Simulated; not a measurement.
## LaIrS3 (built on the sites of a database entry of LaCoO3), mode at Γ of 194.6i cm⁻¹, pattern of space group no. 115: energy from the parent against largest atomic shift, fitted and tested on a withheld row

System: LaIrS3 (built on the sites of a database entry of LaCoO3), mode at Γ of 194.6i cm⁻¹, pattern of space group no. 115, 1 La, 1 Ir and 3 S in the cell. Cell as run: a = 4.634, b = 4.634, c = 4.634 Å, angles 90.0, 90.0, 90.0°, 5 atoms. From the study “LaIrS3 (built on the sites of a database entry of LaCoO3): a soft mode frozen in”.

Method: DFT PBEsol, scalar-relativistic, plane waves, PseudoDojo norm-conserving pseudopotentials. Settings shared by all rows: cutoff 1496.63 eV, 8×8×8 k-mesh, Methfessel-Paxton occupations, smearing width 0.2 eV. Each path keeps the symmetry of its pattern, so a lower phase may lie along a pattern not tried. Spin-orbit coupling is left out, which can matter for the heavy elements here. The starting cell was built on a prototype and not taken from a measurement, so the phase need not exist.

Computed values, one withheld:

| largest atomic shift (Å) | energy from the parent (meV/atom) |
| --- | --- |
| 0 | 0.0 |
| 0.04 | -1.4 |
| 0.08 | -5.5 |
| 0.14 | -16.4 |
| 0.22 | ? |
| 0.32 | -76.3 |
| 0.45 | -114.0 |
| 0.6 | -107.4 |

Q: Fit the rows given and predict the energy from the parent at largest atomic shift = 0.22 Å.

**Law.** Measured from the parent, where it is zero, the energy is expanded in even powers of the amplitude, as for a mode whose two signs are alike. In symbols, E = c2 u² + c4 u⁴ + c6 u⁶, with energy from the parent in meV/atom.

**Fit.** Least squares on 6 rows gives c2 = -925.414, c4 = 1839.98 and c6 = -271.966.

| largest atomic shift (Å) | computed | fit | computed − fit |
| --- | --- | --- | --- |
| 0.04 | -1.4 | -1.48 | 0.08 |
| 0.08 | -5.5 | -5.85 | 0.35 |
| 0.14 | -16.4 | -17.43 | 1.03 |
| 0.32 | -76.3 | -75.76 | -0.54 |
| 0.45 | -114.0 | -114.20 | 0.20 |
| 0.6 | -107.4 | -107.38 | -0.02 |

The quadratic term is negative, so the parent is unstable along this mode; the fit's minimum lies at u = 0.517 Å, 121 meV/atom down.

**Prediction.** At largest atomic shift = 0.22 Å the law predicts -40.51 meV/atom. The computed value is -38.9 meV/atom, 1.61 above the prediction (4.0 % of it). The row lies between fitted rows, so this is an interpolation. The miss is 3.2 times the rms residual of the fit, 0.50.

Wall times in the study that this comes from, which may hold more runs than are used here (PBEsol, LaIrS3, 5 atoms, cutoff 1496.6 eV), all on 8 threads of Arm Neoverse N1, shared host:

| run | k-mesh | runs | wall time |
| --- | --- | --- | --- |
| SCF | 4×4×4 | 1 | 3.3 s |
| cell relaxation | 6×6×6 | 1 | 37 s |
| cell relaxation | 8×8×8 | 2 | 47 to 48 s each |
| DFPT phonons | 8×8×8 | 1 | 5 min |
| SCF | 8×8×8 | 8 | 24 to 74 s each |

[Hosts, paths, dates, database ids (printed as entryN), source tags and the programs' standing remarks are cut or masked in the printed files.]
